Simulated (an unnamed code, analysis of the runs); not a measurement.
# Scatterers in a linear Sb chain

Aim: how strongly do single defects scatter electrons in this chain?

Calculated with the unnamed code; DFT LDA, plane waves, PAW; relaxation of a chain's period, in the first sound run; inputs show where later runs differ.

Report form: the programs' logs are mostly left out.

### Step 1. The structure

The cell holds 1 atom: 1 Sb. Cell: a = 7.500 Å, b = 7.500 Å, c = 2.585 Å, α = 90.0°, β = 90.0°, γ = 90.0°. Vacuum lies along a and b. The structure's axis is c.

As a file:

```cif
data_structure
_symmetry_space_group_name_H-M 'P 1'
_symmetry_Int_Tables_number 1
_cell_length_a 7.5000
_cell_length_b 7.5000
_cell_length_c 2.5854
_cell_angle_alpha 90.000
_cell_angle_beta 90.000
_cell_angle_gamma 90.000
_cell_volume 145.43
loop_
_atom_site_label
_atom_site_type_symbol
_atom_site_fract_x
_atom_site_fract_y
_atom_site_fract_z
_atom_site_occupancy
Sb1 Sb 0.50000 0.50000 0.00000 1
```

### Step 2. Relaxing the period

Band widths follow the bond lengths, so the chain is relaxed first. The atoms and the third cell vector are free; the box across stays fixed as vacuum. Moments are seeded so that a magnetic state can form if it lies lower. A Fermi-Dirac smearing is set since the result may be a metal. The pressure printed is a third of the stress's trace over the whole box, vacuum included; only the stress along the axis is relaxed.

File input.yaml:

```yaml
crystal:
  lattice:
    - [7.5, 0.0, 0.0]
    - [0.0, 7.5, 0.0]
    - [0.0, 0.0, 2.5854]
  atoms:
    - { symbol: Sb, position: [0.5, 0.5, 0.0], spin: 0.3 }
magnetization:
  spin_polarized: true
kpoints:
  mp_grid: { grid: [1, 1, 31] }
scf:
  occupations: { method: fermi_dirac, width: 0.05 }
hamiltonian:
  xc: lda
relax:
  cell: { fix: [a, b, alpha, beta, gamma] }
  max_steps: 60
```

Launch:

```
$ dft run input.yaml --threads 4 --pin off --max-ram 8192MiB --backend cpu --events-out ev --progress --plain --runs-dir out
```

Wall time 7.6 s (4 threads of Intel Xeon Platinum 8375C at 2.90GHz (Ice Lake), shared host); peak memory 0.45 GiB.

Relaxation path:

```csv
step,energy less that of the first step (eV),largest force component (eV/Å),pressure (GPa),volume (Å³)
1,0.0000,0.0000,0.87,145.43
2,-0.0217,0.0000,0.02,150.80
3,-0.0229,0.0000,0.08,150.07
4,-0.0233,0.0000,0.15,149.30
5*,-0.0235,0.0000,0.15,149.30
```

Relaxation steps marked * repeat the geometry before them on a plane-wave basis chosen anew for their cell, so energy and pressure can jump there.

```csv
cell as run,before,after,change
c (Å),2.585,2.654,+2.7 %
```

Final coordinates:

```xyz
1
Lattice="7.5000 0.0000 0.0000 0.0000 7.5000 0.0000 0.0000 0.0000 2.6542" Properties=species:S:1:pos:R:3
Sb    3.7500    3.7500    0.0000
```

This step gave:

```
energy at zero smearing    : -6334.3249 eV
cell length along the wire : 2.654 Å
```

The cell's length comes to 2.654 Å with no moment.

### Step 3. The perfect wire

This step: DFT LDA, plane waves, PAW; channels and complex bands of a perfect chain (unnamed code).

At the relaxed period the Bloch states of the perfect chain are found at each energy: those that move forward count the open channels, and those that decay describe how a disturbance dies away inside the wire itself. An energy step of 0.035 eV is under the 0.039 eV that the program asks for its thermal average at 300 K.

input.yaml, the sections that differ from step 2:

```yaml
crystal:
  lattice:
    - [7.5, 0.0, 0.0]
    - [0.0, 7.5, 0.0]
    - [0.0, 0.0, 2.6541898471]
  atoms:
    - { symbol: Sb, position: [0.5, 0.5, 0.0] }
output:
  transmission:
    e_range: [-2, 2]
    de: 0.035
    kmesh: [1, 1]
    reduced_basis: true
    leads: [[0, 0]]
# kpoints, scf, hamiltonian: as in step 2
# magnetization: removed
# relax: removed
```

Wall time 11 s (4 threads); peak memory 0.58 GiB.

This step gave:

```
channels at the energy nearest the Fermi level, one spin : 3
conductance of the lead as this run defines it           : 3.000 G₀
band gap                                                 : 0 eV
```

Open channels of the lead, one spin against energy, zero at the Fermi level:

```csv
energy (eV),"open channels of the lead, one spin"
-2.000,1
-1.895,1
-1.790,3
-1.685,3
-1.615,3
-1.510,3
-1.405,3
-1.300,3
-1.195,3
-1.090,3
-0.985,3
-0.915,3
-0.810,3
-0.705,3
-0.600,3
-0.495,3
-0.390,3
-0.285,3
-0.215,3
-0.110,3
-0.005,3
0.100,3
0.205,3
0.310,3
0.415,3
0.485,3
0.590,3
0.695,3
0.800,3
0.905,3
1.010,3
1.115,3
1.185,3
1.290,3
1.395,3
1.500,3
1.605,3
1.710,3
1.815,3
1.885,3
```

The slowest values at each energy, most degenerate partners merged, listed up to 1.5 1/Å. Table of Im kz of the slowest decaying states by energy, zero at the Fermi level:

```csv
energy (eV),decay 1 (Å⁻¹),decay 2 (Å⁻¹),decay 3 (Å⁻¹),decay 4 (Å⁻¹)
-2.000,0.168,1.20,1.35,1.46
-1.790,1.18,1.32,1.45,1.45
-1.615,1.16,1.31,1.43,1.43
-1.405,1.14,1.28,1.41,1.41
-1.195,1.11,1.26,1.39,1.40
-0.985,1.08,1.24,1.37,1.38
-0.810,1.06,1.22,1.35,1.36
-0.600,1.04,1.20,1.33,1.35
-0.390,1.01,1.17,1.31,1.33
-0.215,0.984,1.15,1.29,1.31
-0.005,0.954,1.13,1.27,1.29
0.205,0.924,1.10,1.24,1.27
0.415,0.893,1.08,1.22,1.25
0.590,0.866,1.06,1.20,1.24
0.800,0.832,1.03,1.18,1.21
1.010,0.797,1.00,1.15,1.19
1.185,0.767,0.977,1.13,1.18
1.395,0.729,0.948,1.11,1.15
1.605,0.689,0.917,1.08,1.13
1.815,0.646,0.886,1.05,1.11
```

By hand: the program gives 4.1323 × 10^14 S/m² over the cell's cross-section of 56.25 Å² = 5.625 × 10^-19 m², so one cell conducts 2.324 × 10^-4 S. Divided by G0 = 2e²/h = 7.748 × 10^-5 S this is 3.00 G0, a resistance of 4.30 kΩ.

At the computed energy nearest the Fermi level there are 3 channels a spin, and the thermal average gives 3.00 G₀.

### Step 4. Relaxation of the scattering region, 12 atoms

This step: DFT LDA, plane waves, PAW; relaxation of a junction in a chain, ends held (unnamed code).

System of this step: linear Sb chain, one Sb replaced by C. The cell holds 12 atoms: 11 Sb and 1 C. Cell: a = 7.500 Å, b = 7.500 Å, c = 30.716 Å, α = 90.0°, β = 90.0°, γ = 90.0°. Regions: held atoms, 7 atoms (7 Sb); free atoms, 5 atoms (4 Sb and 1 C). Vacuum lies along a and b. The structure's axis is c.

5 atoms at the defect are free to relax, while 7 stay where the perfect chain has them, so that the ends still repeat as a lead.

File input.yaml:

```yaml
crystal:
  lattice:
    - [7.5, 0.0, 0.0]
    - [0.0, 7.5, 0.0]
    - [0.0, 0.0, 30.7162781646]
  atoms:
    - { symbol: Sb, position: [0.5, 0.5, 0.0] }
    - { symbol: Sb, position: [0.5, 0.5, 0.086409878] }
    - { symbol: Sb, position: [0.5, 0.5, 0.172819756] }
    - { symbol: Sb, position: [0.5, 0.5, 0.259229634] }
    - { symbol: Sb, position: [0.5, 0.5, 0.345639512] }
    - { symbol: Sb, position: [0.5, 0.5, 0.43204939] }
    - { symbol: C, position: [0.5, 0.5, 0.5] }
    - { symbol: Sb, position: [0.5, 0.5, 0.56795061] }
    - { symbol: Sb, position: [0.5, 0.5, 0.654360488] }
    - { symbol: Sb, position: [0.5, 0.5, 0.740770366] }
    - { symbol: Sb, position: [0.5, 0.5, 0.827180244] }
    - { symbol: Sb, position: [0.5, 0.5, 0.913590122] }
kpoints:
  mp_grid: { grid: [1, 1, 2] }
scf:
  occupations: { method: fermi_dirac, width: 0.05 }
hamiltonian:
  xc: lda
relax:
  constraints: [{ sites: [0, 1, 2, 3, 9, 10, 11] }]
  f_tol: 0.03
  max_steps: 40
```

Run time: 16 s. Hardware: 4 threads; peak memory 2 GiB; 60 s of CPU time.

Step by step:

```csv
step,energy less that of the first step (eV),largest force component (eV/Å)
1,0.0000,2.9126
2,-0.4972,0.2075
3,-0.5037,0.0533
4,-0.5040,0.0029
```

The run keeps the 16 symmetry operations that it works with, so distortions that break them were not tested.

The atoms that moved most (Å):

```csv
atom,dx,dy,dz,length
Sb8,0.000,0.000,-0.149,0.149
Sb6,0.000,0.000,0.149,0.149
Sb9,0.000,0.000,0.046,0.046
Sb5,0.000,0.000,-0.046,0.046
```

This step gave:

- energy at zero smearing: -69916.7973 eV

The largest force component on a free atom ends at 0.003 eV/Å, under the limit of 0.03. C ends nearest to Sb at 1.94 Å and Sb at 1.94 Å.

### Step 5. The open system, defect one Sb replaced by C

This step: DFT LDA, plane waves, PAW; transmission of a junction in a chain (unnamed code).

The cell is now read as a scatterer between two semi-infinite leads, named by two sites one period apart. The scattering states in its self-consistent potential are matched to the leads' states at each energy. One point across is taken, as for a wire in vacuum.

File input.yaml:

```yaml
crystal:
  lattice:
    - [7.5, 0.0, 0.0]
    - [0.0, 7.5, 0.0]
    - [0.0, 0.0, 30.7162781646]
  atoms:
    - { symbol: Sb, position: [0.5, 0.5, 0.0] }
    - { symbol: Sb, position: [0.5, 0.5, 0.086409878] }
    - { symbol: Sb, position: [0.5, 0.5, 0.172819756] }
    - { symbol: Sb, position: [0.5, 0.5, 0.259229634] }
    - { symbol: Sb, position: [0.5, 0.5, 0.3441312272] }
    - { symbol: Sb, position: [0.5, 0.5, 0.4369110671] }
    - { symbol: C, position: [0.5, 0.5, 0.5] }
    - { symbol: Sb, position: [0.5, 0.5, 0.5630889329] }
    - { symbol: Sb, position: [0.5, 0.5, 0.6558687728] }
    - { symbol: Sb, position: [0.5, 0.5, 0.740770366] }
    - { symbol: Sb, position: [0.5, 0.5, 0.827180244] }
    - { symbol: Sb, position: [0.5, 0.5, 0.913590122] }
kpoints:
  mp_grid: { grid: [1, 1, 4] }
scf:
  occupations: { method: fermi_dirac, width: 0.05 }
hamiltonian:
  xc: lda
output:
  transmission:
    e_range: [-2, 2]
    de: 0.035
    kmesh: [1, 1]
    reduced_basis: true
    leads: [[11, 0]]
  dos: { projected: true, e_range: [-4, 3] }
  write_potential: true
  write_density: true
  volumetric_format: npy
  elf: true
```

Elapsed: 37 s, on 4 threads; peak memory 2.8 GiB.

This step gave:

- energy at zero smearing: -69916.8843 eV
- transmission at the energy nearest the Fermi level, one spin: 2.361
- step of the lead's Hamiltonian: 72.8 meV
- conductance of the junction: 2.357 G₀

The transmission, one spin by energy, zero at the Fermi level:

energy (eV), transmission, one spin and a bar from the least value:
```
    -2.00       0.62 
    -1.90       0.60 
    -1.79       0.78 ###
    -1.69       0.81 ###
    -1.58       0.84 ####
    -1.48       0.88 #####
    -1.37       0.92 #####
    -1.23       0.95 ######
    -1.12       0.98 ######
    -1.02       1.03 #######
    -0.92       1.11 #########
    -0.81       1.24 ###########
    -0.70       1.41 ##############
    -0.60       1.64 ##################
    -0.49       1.88 ######################
    -0.39       2.09 #########################
    -0.28       2.24 ############################
    -0.18       2.33 #############################
    -0.07       2.36 ##############################
    -0.04       2.36 ##############################
    -0.01       2.36 ##############################
     0.07       2.35 ##############################
     0.17       2.31 #############################
     0.28       2.24 ############################
     0.38       2.16 ###########################
     0.48       2.07 #########################
     0.59       1.98 #######################
     0.69       1.90 ######################
     0.80       1.83 #####################
     0.91       1.79 ####################
     1.01       1.75 ####################
     1.11       1.73 ###################
     1.22       1.72 ###################
     1.36       1.70 ###################
     1.47       1.68 ##################
     1.57       1.63 ##################
     1.68       1.56 ################
     1.78       1.44 ##############
     1.89       1.27 ###########
     1.99       1.04 #######
```

The open channels of the lead, one spin by energy, zero at the Fermi level:

```csv
energy (eV),"open channels of the lead, one spin"
-2.00,1
-1.90,1
-1.79,3
-1.69,3
-1.58,3
-1.48,3
-1.37,3
-1.23,3
-1.12,3
-1.02,3
-0.92,3
-0.81,3
-0.70,3
-0.60,3
-0.49,3
-0.39,3
-0.28,3
-0.18,3
-0.07,3
-0.01,3
0.07,3
0.17,3
0.28,3
0.38,3
0.48,3
0.59,3
0.69,3
0.80,3
0.91,3
1.01,3
1.11,3
1.22,3
1.36,3
1.47,3
1.57,3
1.68,3
1.78,3
1.89,3
1.99,3
```

Projected DOS an atom over height of the atomic layer and energy from the Fermi level. Layers: Sb Sb Sb Sb Sb Sb C Sb Sb Sb Sb Sb (hydrogen named only where alone); broadened by a Gaussian of 0.15 eV, since few k-points sample the long cell.

Ten even steps from '0' (0.06 states/eV) to '9' (4.19 states/eV), each cell a mean:
```
012210001221
210111011101
321221012212
111121012111
021121012112
111112021111
111113031111
212122022121
313132023131
132131013123
131230003213
421430003412
445630003654
344311211344
000015951000
000002520000
000000000000
000000000000
000000000000
000000000000
000000000000
000000000000
```
Columns: height of the atomic layer (Å) from 0 to 28.1 (not evenly spaced); rows upwards: energy from the Fermi level (eV) from -3.98 to 1.47.

ELF in the ca plane at fractional y = 0.500, with atoms of Sb and C within 0.2 Å of it. It is the smooth field of the valence electrons, not physical close to the nuclei.

Ten even steps from '0' (0.00) to '9' (0.80), each cell a mean:
```
00000000000000000000000000000000000000000000
00000000000000000000000000000000000000000000
00011110001111000011100000000111000011110001
11233321123443111234321000012343211134432112
22456543345675312466532111123566421357754334
44677765457887523688754344335788732478875456
55766676567777635776655677655667753577776567
66544456654445545654446899864445654554445665
55420145542013445520136988963102554431024554
55300025530002445400026933962000454420003553
55310035531002445410026955962001454430013553
56532346644234545542336999964324554543234564
56655566665566645765556788765556754666556666
45677776567887534788754555545788743578876567
33567754346786423577643222234677632368764345
22344432234554211355421100112455311245543223
00112211112222100122210000001222100112221111
00000000000000000000000000000000000000000000
00000000000000000000000000000000000000000000
00000000000000000000000000000000000000000000
```
Columns run along c (16.0 Å, from fractional 0.21 to 0.73 of the cell), rows up along a (7.5 Å). Atoms in or near the plane, at fractional coordinates: Sb at (0.26, 0.50), Sb at (0.34, 0.50), Sb at (0.44, 0.50), C at (0.50, 0.50), Sb at (0.56, 0.50), Sb at (0.66, 0.50).

Electrostatic potential energy in the ca plane at fractional y = 0.500, with atoms of Sb and C within 0.2 Å of it. With pseudopotentials it is smooth inside the atoms' cores, unlike the true potential.

Values in eV, 11 rows by 16 columns, each cell a mean:
```
  3   3   3   3   3   3   3   3   3   3   3   3   3   3   3   3
  3   3   3   3   3   3   3   3   3   3   3   3   3   3   3   3
  2   2   2   2   2   2   2   2   3   3   2   2   2   2   2   2
  0  -6  -2  -2  -6   0  -3  -5   1   1  -4  -4   0  -5  -3  -1
 -9 -27 -16 -17 -27  -8 -20 -26 -12 -14 -22 -24  -6 -25 -21 -12
-15 -29 -22 -22 -29 -12 -25 -29 -23 -25 -27 -28 -10 -28 -26 -18
 -6 -22 -12 -12 -22  -5 -15 -21  -6  -7 -17 -19  -3 -20 -16  -8
  1  -2   0   0  -2   1   0  -1   2   2  -1  -1   1  -1  -1   1
  2   2   2   2   2   2   2   2   3   3   2   2   2   2   2   2
  3   3   3   3   3   3   3   3   3   3   3   3   3   3   3   3
  3   3   3   3   3   3   3   3   3   3   3   3   3   3   3   3
```
Columns run along c (16.0 Å, from fractional 0.21 to 0.73 of the cell; values clipped at the 3rd and 97th percentile), rows up along a (7.5 Å). Atoms in or near the plane, at fractional coordinates: Sb at (0.26, 0.50), Sb at (0.34, 0.50), Sb at (0.44, 0.50), C at (0.50, 0.50), Sb at (0.56, 0.50), Sb at (0.66, 0.50).

Valence density in the ca plane at fractional y = 0.500, with atoms of Sb and C within 0.2 Å of it. It is the smooth field of the valence electrons, not physical close to the nuclei.

Values in e/Å³, 11 rows by 16 columns, each cell a mean:
```
 0  0  0  0  0  0  0  0  0  0  0  0  0  0  0  0
 0  0  0  0  0  0  0  0  0  0  0  0  0  0  0  0
 0  0  0  0  0  0  0  0  0  0  0  0  0  0  0  0
 0  0  0  0  0  0  0  0  0  0  0  0  0  0  0  0
 0  4  1  1  4  0  2  3  1  1  2  3  0  3  2  1
 1 11  2  2 11  1  4  9  1  1  6  8  0  8  5  1
 0  2  1  1  2  0  1  1  0  1  1  1  0  1  1  0
 0  0  0  0  0  0  0  0  0  0  0  0  0  0  0  0
 0  0  0  0  0  0  0  0  0  0  0  0  0  0  0  0
 0  0  0  0  0  0  0  0  0  0  0  0  0  0  0  0
 0  0  0  0  0  0  0  0  0  0  0  0  0  0  0  0
```
Columns run along c (16.0 Å, from fractional 0.21 to 0.73 of the cell), rows up along a (7.5 Å). Atoms in or near the plane, at fractional coordinates: Sb at (0.26, 0.50), Sb at (0.34, 0.50), Sb at (0.44, 0.50), C at (0.50, 0.50), Sb at (0.56, 0.50), Sb at (0.66, 0.50).

By hand: the program gives 3.2471 × 10^14 S/m² over the cell's cross-section of 56.25 Å² = 5.625 × 10^-19 m², so one cell conducts 1.826 × 10^-4 S. Divided by G0 = 2e²/h = 7.748 × 10^-5 S this is 2.36 G0, a resistance of 5.47 kΩ.

The conductance is 2.36 G₀, with 3 channels a spin open in the lead. The lead's Hamiltonian steps by 72.8 meV, which the program calls too much for a lead.

### Step 6. Landauer integrals

This step: Landauer integrals over the computed T(E), interpolated linearly between its energies (analysis of the runs above).

Conductance and thermopower are moments of T(E) over the thermal window; sliding the window along E stands for a gate that leaves T(E) rigid.

Numbers from this step:

```yaml
conductance_at_300_k_interpolated_from_t_e: 2.357 G₀
thermopower_at_300_k: 0.3222 μV/K
lorenz_number_over_l0: 0.9952
```

T(E) held rigid; rough near sharp steps of T(E). Table of conductance at 300 K by shift of the leads' level:

```csv
shift of the leads' level (eV),conductance at 300 K (G₀)
-1.6,0.833
-1.4,0.909
-1.2,0.960
-1.0,1.04
-0.8,1.26
-0.6,1.64
-0.4,2.07
-0.2,2.31
0.0,2.36
0.2,2.29
0.4,2.14
0.6,1.97
0.8,1.84
1.0,1.76
1.2,1.72
1.4,1.70
1.6,1.61
```

T(E) held rigid; rough near sharp steps of T(E). Table of thermopower at 300 K by shift of the leads' level:

```csv
shift of the leads' level (eV),thermopower at 300 K (μV/K)
-1.65,-2.85
-1.55,-3.38
-1.40,-2.58
-1.30,-1.89
-1.20,-1.97
-1.10,-2.98
-0.95,-5.76
-0.85,-7.86
-0.75,-9.51
-0.65,-10.1
-0.50,-8.51
-0.40,-6.32
-0.30,-4.02
-0.15,-1.34
-0.05,-0.150
0.05,0.740
0.15,1.48
0.30,2.39
0.40,2.83
0.50,3.04
0.65,2.86
0.75,2.45
0.85,1.90
0.95,1.33
1.10,0.662
1.20,0.479
1.30,0.581
1.40,1.01
1.55,2.39
1.65,3.92
```

The two levels move by half the bias each and T(E) is held rigid. Table of current from the zero-bias T(E) by bias:

```csv
bias (V),current from the zero-bias T(E) (μA)
0.000,0
0.100,18.3
0.200,36.5
0.300,54.5
0.400,72.4
0.500,90.1
0.600,107
0.700,124
0.800,141
0.900,157
1.000,173
1.100,187
1.200,202
1.300,215
1.400,229
1.500,241
1.600,253
1.700,265
1.800,277
1.900,288
2.000,299
```

By hand, Mott's formula: S = −(π²k²T/3e) d ln T/dE, and π²k²T/3e = 7.33 μV/K × eV at 300 K. The computed T is 2.36 at -0.075 eV and 2.35 at +0.065 eV, so d ln T/dE ≈ -0.0406 per eV and S ≈ 0.297 μV/K, against 0.322 from the integrals.

The thermopower is 0.322 μV/K. The Lorenz ratio is 1.00, where the Wiedemann-Franz law gives 1. Moving the level by up to 0.1 eV either way gives -0.70 to 1.1 μV/K.

(Part 1 of 2 ends here.)

[Logs are printed without paths, hosts, clocks, repeated set-up lines and the standing remarks that a program may print on its own settings, such as how far it seeks lower states.]

[Hosts, paths, dates, database ids (printed as entryN), source tags and the programs' standing remarks are cut or masked in the printed files.]
